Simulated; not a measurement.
GaAs (honeycomb monolayer), computed twice by G0W0.

The cell holds 2 atoms: 1 Ga and 1 As. Cell: a = 4.043 Å, b = 4.043 Å, c = 24.400 Å, α = 90.0°, β = 90.0°, γ = 120.0°. Vacuum lies along c.

```
Ga As
1.0
     4.04346    0.00000    0.00000
    -2.02173    3.50174    0.00000
     0.00000    0.00000   24.40000
Ga As
1 1
Direct
  0.33333 0.66667 0.48807
  0.66667 0.33333 0.51193
```

The structure was relaxed with PBE. The runs that relaxed it are not among those shown.

The first (start PBE, 6×6×1 mesh, 311 empty bands, screening to 54 eV, PAW set soft_1 files; 4 threads of Arm Neoverse V1, shared host) gave, on its mesh: starting gap 1.12 eV, G0W0 gap 2.17 eV, mean of 1 + 4πα/V (set by the cell height) 3.57, 1.7 min.

The second gave: starting gap 1.12 eV, G0W0 gap 2.13 eV, mean of 1 + 4πα/V (set by the cell height) 3.67, 21 s.

Question: What was changed in the input? Choose among start, files, mesh, bands and cutoff, frequency model or another key.

Changed: empty bands from 311 to 110 and screening cutoff (eV) from 54.0 to 27.0. The starting gap stayed, which rules out the functional and points to the GW step. Other changes could give like numbers; this is the one that was made.

Limits: not at the basis limit; coarse mesh for a sheet; no spin-orbit coupling.

[Paths, hosts, dates, memory and timing lines, banners, echoed tables and standing remarks are left out of the program output.]

[Logs are printed without paths, hosts, clocks, repeated set-up lines and the standing remarks that a program may print on its own settings, such as how far it seeks lower states.]

[Runs of the session that timed out or met a known fault of the program may be left out.]

[Cells called generated may have been cut or substituted from an entry of the Crystallography Open Database or the Materials Project.]

[Hosts, paths, dates, database ids (printed as entryN), source tags and the programs' standing remarks are cut or masked in the printed files.]
